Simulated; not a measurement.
## Slab bands of Au(111)-(√3×√3)R30°-In surface alloy

Aim: the slab bands of Au(111)-(√3×√3)R30°-In surface alloy, with their weight on the outer layers.

Program: an electronic-structure code. Level of theory: plane-wave DFT, LDA, built-in PAW, in the first sound run; inputs show where later runs differ. Results are calculated unless marked as measured.

## (1) The structure

The cell holds 15 atoms: 14 Au and 1 In. Cell: a = 4.997 Å, b = 4.997 Å, c = 28.022 Å, α = 90.0°, β = 90.0°, γ = 60.0°. Vacuum lies along c.

Structure file:

```cif
data_structure
_symmetry_space_group_name_H-M 'P 1'
_symmetry_Int_Tables_number 1
_cell_length_a 4.9970
_cell_length_b 4.9970
_cell_length_c 28.0224
_cell_angle_alpha 90.000
_cell_angle_beta 90.000
_cell_angle_gamma 60.000
_cell_volume 605.96
loop_
_atom_site_label
_atom_site_type_symbol
_atom_site_fract_x
_atom_site_fract_y
_atom_site_fract_z
_atom_site_occupancy
Au1 Au 0.00000 0.33333 0.32117 1
Au2 Au 0.33333 0.66667 0.32117 1
Au3 Au 0.66667 0.00000 0.32117 1
Au4 Au 0.00000 0.00000 0.40523 1
Au5 Au 0.33333 0.33333 0.40523 1
Au6 Au 0.66667 0.66667 0.40523 1
Au7 Au 0.00000 0.66667 0.48929 1
Au8 Au 0.33333 0.00000 0.48929 1
Au9 Au 0.66667 0.33333 0.48929 1
Au10 Au 0.00000 0.33333 0.57336 1
Au11 Au 0.33333 0.66667 0.57336 1
Au12 Au 0.66667 0.00000 0.57336 1
Au13 Au 0.00000 0.00000 0.65742 1
Au14 Au 0.33333 0.33333 0.65742 1
In15 In 0.66667 0.66667 0.67883 1
```

## (2) Relaxing the slab

The structure is relaxed first, because levels and dipoles at a surface follow the positions of the outer atoms.

input.yaml

```yaml
crystal:
  lattice:
    - [4.9969590753, 0.0, 0.0]
    - [2.4984795376, 4.3274935009, 0.0]
    - [0.0, 0.0, 28.0223563932]
  atoms:
    - { symbol: Au, position: [0.0, 0.33333333, 0.3211721339] }
    - { symbol: Au, position: [0.33333333, 0.66666667, 0.3211721339] }
    - { symbol: Au, position: [0.66666667, 0.0, 0.3211721339] }
    - { symbol: Au, position: [0.0, 0.0, 0.4052331981] }
    - { symbol: Au, position: [0.33333333, 0.33333333, 0.4052331981] }
    - { symbol: Au, position: [0.66666667, 0.66666667, 0.4052331981] }
    - { symbol: Au, position: [0.0, 0.66666667, 0.4892942622] }
    - { symbol: Au, position: [0.33333333, 0.0, 0.4892942622] }
    - { symbol: Au, position: [0.66666667, 0.33333333, 0.4892942622] }
    - { symbol: Au, position: [0.0, 0.33333333, 0.5733553263] }
    - { symbol: Au, position: [0.33333333, 0.66666667, 0.5733553263] }
    - { symbol: Au, position: [0.66666667, 0.0, 0.5733553263] }
    - { symbol: Au, position: [0.0, 0.0, 0.6574163905] }
    - { symbol: Au, position: [0.33333333, 0.33333333, 0.6574163905] }
    - { symbol: In, position: [0.66666667, 0.66666667, 0.6788278661] }
kpoints:
  mp_grid: { grid: [12, 12, 1] }
hamiltonian:
  xc: lda
scf:
  occupations: { method: fermi_dirac, width: 0.1 }
  convergence: { dr2_threshold: 1.0e-08 }
efield:
  axis: 3
  dipole_correction: true
  ramp_position: 0.97
  ramp_width: 0.06
relax:
  f_tol: 0.01
  max_steps: 60
  constraints: [{ sites: [0, 1, 2, 3, 4, 5] }]
output:
  write_potential: true
  write_density: true
  volumetric_format: npy
```

Started as:

```console
> dft run input.yaml --threads 4 --pin off --max-ram 12288MiB --backend cpu --events-out ev --progress --plain --runs-dir out
```

Numbers of over 12 decimals in the logs are rounded to 6 here.

What it wrote:

```text
Engine: dft, aarch64-unknown-linux-gnu
Pseudopotentials: kind: paw
Pseudopotential: Au, paw, valence charge 19, recommended cutoff 420 eV (normal), Au.paw
Pseudopotential: In, paw, valence charge 13, recommended cutoff 420 eV (normal), In.paw
Functional definition: SPW92
  exchange = slater_x
  correlation = pw_c
Crystal: 15 atoms, lattice volume = 605.964 Å³
Basis set: ecut = 420 eV, 11883 PW (Γ)
Bands: 168, of which v1, the nominal top of the filled ones, is band 140 counted from 1 (139 counted from 0)
Symmetry: 6 space group operations
Space group: P31m (ITA 157), of the structure as read, at distance tolerance 8.5e-5 Å
k-points: 19 of 144 (time reversal used)
Non-local potential: Au, projectors of the file, l = 0: 3, l = 1: 2, l = 2: 2, l = 3: 1
Non-local potential: In, projectors of the file, l = 0: 2, l = 1: 2, l = 2: 2, l = 3: 2
PAW form: soft (Blöchl's): semilocal exchange-correlation on the pseudo side does not see the compensation charge
PAW frozen core: Au, regenerated for the run's functional, and the local potential with it (the file was generated under x = pbe(κ = 0.804, μ = 0.219515), c = pbe(β = 0.066725))
PAW frozen core: In, regenerated for the run's functional, and the local potential with it (the file was generated under x = pbe(κ = 0.804, μ = 0.219515), c = pbe(β = 0.066725))
PAW one-centre angular grid: Au, 590 points (default); XC on 64 Gauss nodes
PAW one-centre angular grid: In, 590 points (default); XC on 64 Gauss nodes
Initial density: superposition of atomic densities (neutral atoms: chi_scale 0, normalization atom), corrected by the library's trained network
Initial wavefunctions: pseudopotential atomic-orbital guess
Functional: x = slater, c = lda
SCF iter   1: F=—  HF=-185564.343596 eV  |F-HF|=—  |Δ(HF+E_count)|=         —  Δρ=6.32e-3  dr2=1.45e0  ethr=1.77e-3  p=0.079 e·Å  D=2.36e-2 V/Å  ΔV_dip=-0.66 eV  dr2_dipole=1.34e-3  V_vac-E_F(+/−)=4.38/5.04 eV  ⟨swp⟩=7.1  Hψ=12931  notcnv=0  defer=212
efield: sawtooth ramp at fractional position 0.9700 (set: `efield.ramp_position`, or a place that a band, a saddle search or an elastic batch's reference lends), width 0.0600; the density the first Hamiltonian is built on has a dipole p = 0.079 e·Å; the dipole correction subtracts the counter field D = 2.36e-2 V/Å, which shifts the + side's vacuum level by -0.66 eV against the − side's; the planar-averaged density in the ramp window peaks in size at 9.5e-6 e/Å³
preconditioner: auto → LDOS  [metal: Δε(μ)=0.042 eV  Ē_g=9.512 eV  σ=0.100 eV  W_gap=0.10  n_scr=122 (ndim 8)  ℏωp=19.5 eV  f_vac=0.532  D(μ)=4.96/eV (n_scr^D=10)  β→1.0]
SCF iter   2: F=—  HF=-185564.286944 eV  |F-HF|=—  |Δ(HF+E_count)|=   5.67e-2  Δρ=4.05e-3  dr2=1.31e-1  ethr=5.20e-4  p=0.117 e·Å  D=3.50e-2 V/Å  ΔV_dip=-0.98 eV  dr2_dipole=1.22e-3  V_vac-E_F(+/−)=4.64/5.62 eV  ⟨swp⟩=2.1  Hψ=4830  notcnv=0  defer=317
SCF iter   3: F=—  HF=-185564.260743 eV  |F-HF|=—  |Δ(HF+E_count)|=   2.62e-2  Δρ=1.33e-3  dr2=1.84e-2  ethr=4.70e-5  p=0.106 e·Å  D=3.17e-2 V/Å  ΔV_dip=-0.89 eV  dr2_dipole=3.43e-4  V_vac-E_F(+/−)=4.60/5.49 eV  ⟨swp⟩=2.2  Hψ=4858  notcnv=0  defer=317
SCF iter   4: F=—  HF=-185564.256991 eV  |F-HF|=—  |Δ(HF+E_count)|=   3.75e-3  Δρ=2.04e-4  dr2=4.78e-4  ethr=6.58e-6  p=0.113 e·Å  D=3.36e-2 V/Å  ΔV_dip=-0.94 eV  dr2_dipole=6.01e-6  V_vac-E_F(+/−)=4.61/5.55 eV  ⟨swp⟩=2.2  Hψ=4768  notcnv=0  defer=317
SCF iter   5: F=—  HF=-185564.256900 eV  |F-HF|=—  |Δ(HF+E_count)|=   9.02e-5  Δρ=3.89e-5  dr2=2.67e-5  ethr=1.71e-7  p=0.113 e·Å  D=3.37e-2 V/Å  ΔV_dip=-0.94 eV  dr2_dipole=6.37e-6  V_vac-E_F(+/−)=4.61/5.55 eV  ⟨swp⟩=3.3  Hψ=6035  notcnv=0  defer=308
SCF iter   6: F=—  HF=-185564.256947 eV  |F-HF|=—  |Δ(HF+E_count)|=   4.69e-5  Δρ=2.18e-5  dr2=3.86e-6  ethr=9.57e-9  p=0.114 e·Å  D=3.39e-2 V/Å  ΔV_dip=-0.95 eV  dr2_dipole=4.53e-7  V_vac-E_F(+/−)=4.61/5.56 eV  ⟨swp⟩=2.2  Hψ=4625  notcnv=0  defer=308
SCF iter   7: F=—  HF=-185564.257148 eV  |F-HF|=—  |Δ(HF+E_count)|=   2.01e-4  Δρ=5.47e-6  dr2=2.32e-7  ethr=1.38e-9  p=0.114 e·Å  D=3.40e-2 V/Å  ΔV_dip=-0.95 eV  dr2_dipole=2.17e-8  V_vac-E_F(+/−)=4.61/5.56 eV  ⟨swp⟩=2.4  Hψ=5682  notcnv=0  defer=294
SCF iter   8: F=—  HF=-185564.257149 eV  |F-HF|=—  |Δ(HF+E_count)|=   9.20e-8  Δρ=2.22e-6  dr2=3.43e-8  ethr=8.33e-11  p=0.114 e·Å  D=3.40e-2 V/Å  ΔV_dip=-0.95 eV  dr2_dipole=1.14e-9  V_vac-E_F(+/−)=4.61/5.56 eV  ⟨swp⟩=2.9  Hψ=6736  notcnv=0  defer=294
SCF iter   9: F=-185564.257149 eV  HF=-185564.257149 eV  |F-HF|=4.54e-9  |Δ(HF+E_count)|=   1.89e-8  Δρ=5.27e-7  dr2=2.16e-9  ethr=3.58e-12  p=0.114 e·Å  D=3.40e-2 V/Å  ΔV_dip=-0.95 eV  dr2_dipole=1.23e-10  V_vac-E_F(+/−)=4.61/5.56 eV  ⟨swp⟩=10.0  Hψ=21778  notcnv=0
SCF 1 converged in 9 iterations: F = -185564.257149 eV  dr2 = 2.16e-9
  greatest PAW one-centre occupation: 1.003 electrons in one spin orbital (limit 2), on the Au atom at site 8 (counted from 0), in its partial waves of l = 0
relax step   1: F+E_penalty+E_count = -185564.25714859 eV  Δ(F+E_penalty+E_count) = +0.000e0 eV  max|allowed force component| = 5.738e-1 eV/Å  Δτ_max = 0.0000 Å  (9 SCF iters, accepted)
Initial density: handed on by an earlier stage of this run
Initial wavefunctions: those handed on with the density
iter 1 solved again at ethr=8.48e-6 eV; its pass at ethr=3.10e-3 eV (dr2=2.37e-2 eV) is discarded
SCF iter   1: F=—  HF=-185564.361224 eV  |F-HF|=—  |Δ(HF+E_count)|=         —  Δρ=2.28e-3  dr2=2.20e-2  ethr=8.48e-6  p=0.114 e·Å  D=3.40e-2 V/Å  ΔV_dip=-0.95 eV  dr2_dipole=5.34e-5  V_vac-E_F(+/−)=4.60/5.56 eV  ⟨swp⟩=2.7  Hψ=12858  notcnv=0  defer=288
efield: sawtooth ramp at fractional position 0.9700 (set: `efield.ramp_position`, or a place that a band, a saddle search or an elastic batch's reference lends), width 0.0600; the density the first Hamiltonian is built on has a dipole p = 0.114 e·Å; the dipole correction subtracts the counter field D = 3.40e-2 V/Å, which shifts the + side's vacuum level by -0.95 eV against the − side's; the planar-averaged density in the ramp window peaks in size at 2.3e-6 e/Å³
preconditioner: auto → LDOS  [metal: Δε(μ)=0.035 eV  Ē_g=9.751 eV  σ=0.100 eV  W_gap=0.09  n_scr=122 (ndim 8)  ℏωp=19.5 eV  f_vac=0.536  D(μ)=4.80/eV (n_scr^D=10)  β→1.0]
SCF iter   2: F=—  HF=-185564.360387 eV  |F-HF|=—  |Δ(HF+E_count)|=   8.36e-4  Δρ=1.30e-3  dr2=1.94e-2  ethr=7.89e-6  p=0.098 e·Å  D=2.94e-2 V/Å  ΔV_dip=-0.82 eV  dr2_dipole=1.45e-3  V_vac-E_F(+/−)=4.74/5.56 eV  ⟨swp⟩=2.4  Hψ=5248  notcnv=0  defer=288
[...]
SCF 3 converged in 9 iterations: F = -185564.408738 eV  dr2 = 4.27e-10
relax step   3: F+E_penalty+E_count = -185564.40873813 eV  Δ(F+E_penalty+E_count) = -5.323e-2 eV  max|allowed force component| = 1.183e-1 eV/Å  Δτ_max = 0.1968 Å  (9 SCF iters, accepted)
[...]
relax step   4: F+E_penalty+E_count = -185564.41750829 eV  Δ(F+E_penalty+E_count) = -8.770e-3 eV  max|allowed force component| = 3.206e-2 eV/Å  Δτ_max = 0.1152 Å  (9 SCF iters, accepted)
SCF iter   1: F=—  HF=-185564.417903 eV  |F-HF|=—  |Δ(HF+E_count)|=         —  Δρ=3.44e-4  dr2=8.10e-4  ethr=2.26e-6  p=0.071 e·Å  D=2.11e-2 V/Å  ΔV_dip=-0.59 eV  dr2_dipole=1.25e-4  V_vac-E_F(+/−)=4.97/5.56 eV  ⟨swp⟩=3.5  Hψ=7226  notcnv=0  defer=306
efield: sawtooth ramp at fractional position 0.9700 (set: `efield.ramp_position`, or a place that a band, a saddle search or an elastic batch's reference lends), width 0.0600; the density the first Hamiltonian is built on has a dipole p = 0.071 e·Å; the dipole correction subtracts the counter field D = 2.11e-2 V/Å, which shifts the + side's vacuum level by -0.59 eV against the − side's; the planar-averaged density in the ramp window peaks in size at 8.7e-6 e/Å³
preconditioner: auto → LDOS  [metal: Δε(μ)=0.094 eV  Ē_g=9.866 eV  σ=0.100 eV  W_gap=0.23  n_scr=122 (ndim 8)  ℏωp=19.5 eV  f_vac=0.542  D(μ)=4.78/eV (n_scr^D=10)  β→1.0]
SCF iter   2: F=—  HF=-185564.417853 eV  |F-HF|=—  |Δ(HF+E_count)|=   5.05e-5  Δρ=2.09e-4  dr2=6.90e-4  ethr=2.90e-7  p=0.072 e·Å  D=2.16e-2 V/Å  ΔV_dip=-0.60 eV  dr2_dipole=1.02e-4  V_vac-E_F(+/−)=4.96/5.56 eV  ⟨swp⟩=2.2  Hψ=6044  notcnv=0  defer=306
SCF iter   3: F=—  HF=-185564.417737 eV  |F-HF|=—  |Δ(HF+E_count)|=   1.16e-4  Δρ=4.41e-5  dr2=1.78e-5  ethr=2.47e-7  p=0.072 e·Å  D=2.15e-2 V/Å  ΔV_dip=-0.60 eV  dr2_dipole=1.02e-6  V_vac-E_F(+/−)=4.96/5.56 eV  ⟨swp⟩=2.0  Hψ=4519  notcnv=0  defer=306
SCF iter   4: F=—  HF=-185564.417909 eV  |F-HF|=—  |Δ(HF+E_count)|=   1.72e-4  Δρ=1.67e-5  dr2=3.99e-6  ethr=6.40e-9  p=0.072 e·Å  D=2.15e-2 V/Å  ΔV_dip=-0.60 eV  dr2_dipole=1.97e-7  V_vac-E_F(+/−)=4.96/5.56 eV  ⟨swp⟩=3.0  Hψ=6230  notcnv=0  defer=306
SCF iter   5: F=—  HF=-185564.417909 eV  |F-HF|=—  |Δ(HF+E_count)|=   5.51e-7  Δρ=7.22e-6  dr2=6.26e-7  ethr=1.43e-9  p=0.072 e·Å  D=2.15e-2 V/Å  ΔV_dip=-0.60 eV  dr2_dipole=4.07e-8  V_vac-E_F(+/−)=4.96/5.56 eV  ⟨swp⟩=2.3  Hψ=4393  notcnv=0  defer=306
SCF iter   6: F=—  HF=-185564.417909 eV  |F-HF|=—  |Δ(HF+E_count)|=   1.24e-7  Δρ=1.57e-6  dr2=4.22e-8  ethr=2.24e-10  p=0.072 e·Å  D=2.15e-2 V/Å  ΔV_dip=-0.60 eV  dr2_dipole=2.02e-9  V_vac-E_F(+/−)=4.96/5.56 eV  ⟨swp⟩=2.0  Hψ=4481  notcnv=0  defer=306
SCF iter   7: F=-185564.417909 eV  HF=-185564.417909 eV  |F-HF|=6.11e-10  |Δ(HF+E_count)|=   4.42e-9  Δρ=4.08e-7  dr2=1.45e-9  ethr=3.58e-12  p=0.072 e·Å  D=2.15e-2 V/Å  ΔV_dip=-0.60 eV  dr2_dipole=1.37e-10  V_vac-E_F(+/−)=4.96/5.56 eV  ⟨swp⟩=10.1  Hψ=22448  notcnv=0
SCF 5 converged in 7 iterations: F = -185564.417909 eV  dr2 = 1.45e-9
relax step   5: F+E_penalty+E_count = -185564.41790858 eV  Δ(F+E_penalty+E_count) = -4.003e-4 eV  max|allowed force component| = 1.332e-3 eV/Å  Δτ_max = 0.0161 Å  (7 SCF iters, accepted)
NSCF: frozen V_eff on 19 k-points
the band table was solved once a step of the walk had ended and its energy, with any forces and stress, was formed, with the checks that follow a solve (15053 applications of the Hamiltonian). They found nothing against the state; the energy, forces and stress were not computed again (output.eigenvalues in the input reference)
WARN: The output density's exchange-correlation potential varies sharply where the density is thin. Do not read a vacuum level from v_tot or v_xc, or from such a field of the output density. On a cell that repeats whose density bears no net charge and no dipole along the vacuum's axis use v_es (v_loc + v_h of the components); under efield.dipole_correction with no amplitude use v_es + v_field, which holds any externa [...]
SCF converged after 7 iterations
Free energy (F): -185564.417909 eV
Harris-Foulkes:  -185564.417909 eV  (|F-HF|=6.11e-10)
Internal energy: -185564.261288 eV  (E = F + TS)
E sigma→0 (E₀):  -185564.339598 eV
Entropy (-TS):   -0.156621 eV (-10.441 meV/atom)
Fermi energy:    5.426708 eV
Dipole field:    D = 0.021517 V/Å  (p = 0.072057 e·Å, saw-weighted, corrected)
Work function:   Φ+ = 4.9569 eV   Φ− = 5.5598 eV
Levels:          The Fermi level and band energies are counted from a zero that moves with the ramp; work functions are not
--- Per-component energies (eV) ---
  E_band       = -7014.407028
  E_kinetic    = 8712.271748
  E_local      = -561260.750952  (includes V_loc(G=0)·N_el)
  E_nonlocal   = 1508.901734
  E_hartree    = 276706.627144
  E_xc         = -3383.729552
  E_vxc        = -3946.392491  (∫ρ·V_xc dr)
  E_paw        = -135944.284024  (= ΣΔE_a)
  E_vpaw       = -5444.354054  (= ΣTr[D̂ρ^β])
  E_aug_tail   = 0.018900  (compensation charges beyond the density's cutoff)
  E_efield     = 0.000775  (sawtooth field / dipole correction)
  E_vefield    = 2.648678  (∫n·V_field dr)
  E_ewald      = 228089.080356
  E_core_change = 7.602584  (= ΣΔE_core)
  E_smearing   = -0.156621  (= −TS)
  E_closure    = -0.000000  (closes the sum)
  Σ components = -185564.417909   (vs F -185564.417909, Δ=0.00e0)
--- Forces (eV/Å), atoms counted from 1 ---
  atom   1  Au    -0.00381471     0.00660727     0.13079916
  atom   2  Au     0.00762941     0.00000000     0.13079916
  atom   3  Au    -0.00381471    -0.00660727     0.13079916
  atom   4  Au     0.00000000     0.00000000    -0.11888917
  atom   5  Au     0.00000000     0.00000000    -0.11888917
  atom   6  Au     0.00000000     0.00000000    -0.15093225
  atom   7  Au    -0.00078703    -0.00000000    -0.00133226
  atom   8  Au     0.00039352    -0.00068159    -0.00133226
  atom   9  Au     0.00039352     0.00068159    -0.00133226
  atom  10  Au    -0.00005847     0.00010127    -0.00005010
  atom  11  Au     0.00011693     0.00000000    -0.00005010
  atom  12  Au    -0.00005847    -0.00010127    -0.00005010
  atom  13  Au    -0.00000000    -0.00000000    -0.00049980
  atom  14  Au    -0.00000000    -0.00000000    -0.00049980
  atom  15  In    -0.00000000     0.00000000     0.00096050
  max |Σ_I F_I| component: 4.99e-4 eV/Å
--- Band table (eV; the first three rows and the last of 19) ---
  k-point 0: bands = [... 136 lower, 5.1018, 6.6137, 7.6821, 7.6821, 7.9438, 8.0035, 8.0035, 8.2642, ... 24 higher]
  k-point 1: bands = [... 136 lower, 5.3438, 6.3950, 6.9945, 7.3273, 7.4447, 7.8554, 8.0166, 8.3277, ... 24 higher]
  k-point 2: bands = [... 136 lower, 5.5605, 5.9147, 6.3316, 6.6561, 6.8313, 7.3022, 7.4071, 7.6531, ... 24 higher]
  k-point 18: bands = [... 136 lower, 3.5361, 3.5791, 3.6657, 3.6657, 5.0400, 5.2754, 5.2754, 6.9803, ... 24 higher]
--- Relaxed structure (5 steps of the walk, 5 accepted, 0 SCFs on fresh bases) ---
  F+E_penalty+E_count = -185564.41790858 eV   max|allowed force component| = 1.332e-3 eV/Å
  atoms:
    - { symbol: Au, position: [1.6666666935449825e-9, 0.333333, 0.3211721339] }
    - { symbol: Au, position: [0.333333, 0.666667, 0.3211721339] }
    - { symbol: Au, position: [0.666667, 1.666666673807684e-9, 0.3211721339] }
    - { symbol: Au, position: [0.0, 0.0, 0.405233] }
    - { symbol: Au, position: [0.333333, 0.333333, 0.405233] }
    - { symbol: Au, position: [0.666667, 0.666667, 0.405233] }
    - { symbol: Au, position: [-1.3117753596303405e-5, 0.666667, 0.487384] }
    - { symbol: Au, position: [0.333346, -1.3117753596297198e-5, 0.487384] }
    - { symbol: Au, position: [0.666667, 0.333346, 0.487384] }
    - { symbol: Au, position: [-0.00252109, 0.335854, 0.570024] }
    - { symbol: Au, position: [0.335854, 0.666667, 0.570024] }
    - { symbol: Au, position: [0.666667, -0.00252109, 0.570024] }
    - { symbol: Au, position: [-4.617870916421668e-19, 9.235741832750993e-19, 0.653562] }
    - { symbol: Au, position: [0.333333, 0.333333, 0.653562] }
    - { symbol: In, position: [0.666667, 0.666667, 0.661318] }
```

The job ended after 4.1 min (4 threads of Arm Neoverse V2, shared host; peak memory 2.9 GiB).

Step by step:

```
step  energy less that of the first step (eV)  largest force component (eV/Å)
   1                                   0.0000                          0.5738
   2                                  -0.0984                          0.3634
   3                                  -0.1516                          0.1183
   4                                  -0.1604                          0.0321
   5                                  -0.1608                          0.0013
```

Forces are held to the 6 operations that the run works with; a distortion that breaks them can't arise in this run.

The atoms that moved most (Å):

```
atom      dx      dy      dz  length
In15   0.000   0.000  -0.491   0.491
Au14   0.000   0.000  -0.108   0.108
Au13   0.000   0.000  -0.108   0.108
Au11   0.013   0.000  -0.093   0.094
Au12  -0.006  -0.011  -0.093   0.094
Au10  -0.006   0.011  -0.093   0.094
 Au7   0.000   0.000  -0.054   0.054
 Au8   0.000   0.000  -0.054   0.054
```

Numbers from this step:

- energy at zero smearing: -185564.3396 eV
- work function, upper face: 4.957 eV
- work function, lower face: 5.560 eV
- dipole along the normal: 0.07206 e·Å
- step between the vacuum levels: -0.6030 eV

The relaxation took 5 steps and lowered the energy by 0.16 eV; the largest force on the free atoms ends at 0.0013 eV/Å.

The work function of the upper face is 4.96 eV.

(Part 1 of 3 ends here.)

[Logs are printed without paths, hosts, clocks, repeated set-up lines and the standing remarks that a program may print on its own settings, such as how far it seeks lower states.]

[Hosts, paths, dates, database ids (printed as entryN), source tags and the programs' standing remarks are cut or masked in the printed files.]

[Maps of the electrostatic potential energy from the program leave out the sawtooth potential of an applied field or a dipole correction, so their vacuum need not be flat; planar profiles and work functions include it.]
